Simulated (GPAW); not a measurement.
## In2STe monolayer: simulated STM images

What would a tunnelling microscope show on In2STe monolayer?

Program: GPAW 26.7.0. Level of theory: GPAW, PAW setups; layer in a repeated cell with vacuum, relaxation of atoms and in-plane cell, in the first sound run; inputs show where later runs differ. Results are calculated unless marked as measured.

This is a report of a sequence of runs, with most program output left out.

### Step 1. The starting structure

The cell holds 4 atoms: 1 Te, 2 In and 1 S. Its edges and angles: a = 4.157 Å, b = 4.157 Å, c = 23.038 Å, α = 90.0°, β = 90.0°, γ = 120.0°. Vacuum lies along c.

Coordinates:

```cif
data_structure
_symmetry_space_group_name_H-M 'P 1'
_symmetry_Int_Tables_number 1
_cell_length_a 4.1574
_cell_length_b 4.1574
_cell_length_c 23.0382
_cell_angle_alpha 90.000
_cell_angle_beta 90.000
_cell_angle_gamma 120.000
_cell_volume 344.84
loop_
_atom_site_label
_atom_site_type_symbol
_atom_site_fract_x
_atom_site_fract_y
_atom_site_fract_z
_atom_site_occupancy
Te1 Te 0.33333 0.66667 0.39066 1
In2 In 0.00000 0.00000 0.45573 1
In3 In 0.00000 0.00000 0.57900 1
S4 S 0.33333 0.66667 0.60935 1
```

### Step 2. Relaxation

The atoms are relaxed first, since the surface dipole, and with it the work function, follows the positions of the outer layers.

File run.py:

```python
import json
import numpy as np
from ase import Atoms
from ase.filters import FrechetCellFilter
from ase.optimize import BFGS
from gpaw import GPAW, PW

slab = Atoms(
    ['Te', 'In', 'In', 'S'],
    positions=[
        [-0.00000, 2.40028, 9.00000],
        [0.00000, 0.00000, 10.49919],
        [0.00000, 0.00000, 13.33919],
        [-0.00000, 2.40028, 14.03824]],
    cell=[[4.1574, 0.0, 0.0], [-2.0787, 3.60041, 0.0], [0.0, 0.0, 23.0382]],
    pbc=[True, True, True])

slab.calc = GPAW(mode=PW(600), xc='PBE', kpts={'size': (9, 9, 1), 'gamma': True},
                 occupations={'name': 'fermi-dirac', 'width': 0.05}, nbands='160%',
                 convergence={'density': 1e-05}, maxiter=200,
                 symmetry={'tolerance': 1e-3}, txt='slab.txt')
result = {}
# The in-plane cell is free; stress needs a cell that repeats along all three vectors
path = []
opt = BFGS(FrechetCellFilter(slab, mask=[1, 1, 0, 0, 0, 1]), maxstep=0.2)
opt.attach(lambda: path.append((slab.get_potential_energy(), slab.positions.tolist(), slab.get_forces().tolist())))
result['relaxed'] = bool(opt.run(fmax=0.02, steps=45))
result['path'] = path
result['cell'] = slab.cell.tolist()
print('in-plane lattice', slab.cell.cellpar().round(4)[[0, 1, 5]])
energy = slab.get_potential_energy()
fermi = slab.calc.get_fermi_level()
v = slab.calc.get_electrostatic_potential().mean((0, 1)) - fermi
n = slab.calc.get_pseudo_density().mean((0, 1))
L = slab.cell[2, 2]
z = np.arange(len(v)) * L / len(v)
low, high = slab.positions[:, 2].min(), slab.positions[:, 2].max()
below, above = np.interp([low - 6.8, high + 6.8], z, v)
slopes = [np.interp(x, z, np.gradient(v, z)) for x in (low - 6.8, high + 6.8)]
eps = np.array([[slab.calc.get_eigenvalues(k, s) for k in range(len(slab.calc.get_ibz_k_points()))]
                for s in range(slab.calc.get_number_of_spins())]) - fermi
top, bottom = eps[eps < 0].max(), eps[eps > 0].min()
dipole = slab.get_dipole_moment()[2]
print(f'energy {energy:.4f} eV, Fermi level {fermi:.4f} eV, dipole {dipole:.5f} e A')
print(f'potential 6.8 A off the faces, from the Fermi level: lower {below:.4f} eV, upper {above:.4f} eV')
print(f'slope of the potential there: lower {slopes[0]:.5f}, upper {slopes[1]:.5f} eV/A')
print(f'nearest levels on the mesh: {top:.4f} and {bottom:.4f} eV')
print('magnetic moment', round(slab.get_magnetic_moment(), 3))
result.update(energy=energy, fermi=fermi, dipole=dipole, below=below, above=above, slopes=slopes, edges=[top, bottom],
              z=z.tolist(), v=v.tolist(), n=n.tolist(), positions=slab.positions.tolist(),
              forces=slab.get_forces(apply_constraint=False).tolist(), moments=slab.get_magnetic_moments().tolist())
json.dump(result, open('result.json', 'w'))
```

Command:

```sh
OMP_NUM_THREADS=1 OPENBLAS_NUM_THREADS=1 python run.py
```

Elapsed: 22 min, on 1 thread of Arm Neoverse V1, shared host; peak memory 0.64 GiB.

This step gave:

```yaml
dipole_along_the_normal: -0.06138 e·Å
levels_nearest_the_fermi_level_on_the_mesh: -0.4670, 0.4285 eV from the Fermi level
```

The electrostatic potential energy of an electron (without an applied field's), less the Fermi level, planar mean oscillates, so the rows of the table below give means over windows of 1 Å about each position, cut where the curve ends. Its maxima inside the range that stand out by 2 % of the span (Å: eV): 9.7: -5.49, 11.9: 2.37, 13.8: -8.86. Its minima: 9.0: -14.3, 10.4: -11.8, 13.3: -12.2, 14.2: -11.8.

Table of electrostatic potential energy of an electron (without an applied field's), less the Fermi level, planar mean by z; means over each step:

z (Å), electrostatic potential energy of an electron (without an applied field's), less the Fermi level, planar mean (eV) and a bar from the least value:
```
        0        5.0 ##############################
        1        5.0 ##############################
        2        4.9 ##############################
        3        4.9 #############################
        4        4.9 #############################
        5        4.8 #############################
        6        4.8 #############################
        7        4.5 #############################
        8        0.2 #####################
        9      -11.3 
       10       -8.3 #####
       11       -4.0 #############
       12        1.6 #######################
       13       -8.2 ######
       14      -10.1 ##
       15        0.4 #####################
       16        5.0 ##############################
       17        5.2 ##############################
       18        5.2 ##############################
       19        5.1 ##############################
       20        5.1 ##############################
       21        5.1 ##############################
       22        5.0 ##############################
```

The pseudo valence density, planar mean by z:

```
z (Å)  pseudo valence density, planar mean (e/Å³)
  5.0                                      3.6e-5
  5.5                                      1.5e-4
  6.0                                      5.8e-4
  6.5                                     0.00236
  7.0                                     0.00958
  7.5                                      0.0381
  8.0                                       0.130
  8.5                                       0.214
  9.0                                       0.118
  9.5                                       0.316
 10.0                                       0.496
 10.5                                       0.864
 11.0                                       0.261
 11.5                                      0.0913
 12.0                                      0.0769
 12.5                                       0.171
 13.0                                       0.677
 13.5                                       0.759
 14.0                                       0.394
 14.5                                       0.275
 15.0                                       0.158
 15.5                                      0.0422
 16.0                                     0.00934
 16.5                                     0.00206
 17.0                                      4.7e-4
 17.5                                      1.1e-4
 18.0                                      2.5e-5
```

The relaxation lowered the energy of the cell by 0.227 eV (energies extrapolated to zero smearing; the optimiser's log prints free energies). The largest force left on a free atom is 0.0051 eV/Å.

(Continued in part 2 of 2.)

[Logs are printed without paths, hosts, clocks, repeated set-up lines and the standing remarks that a program may print on its own settings, such as how far it seeks lower states.]

[Hosts, paths, dates, database ids (printed as entryN), source tags and the programs' standing remarks are cut or masked in the printed files.]
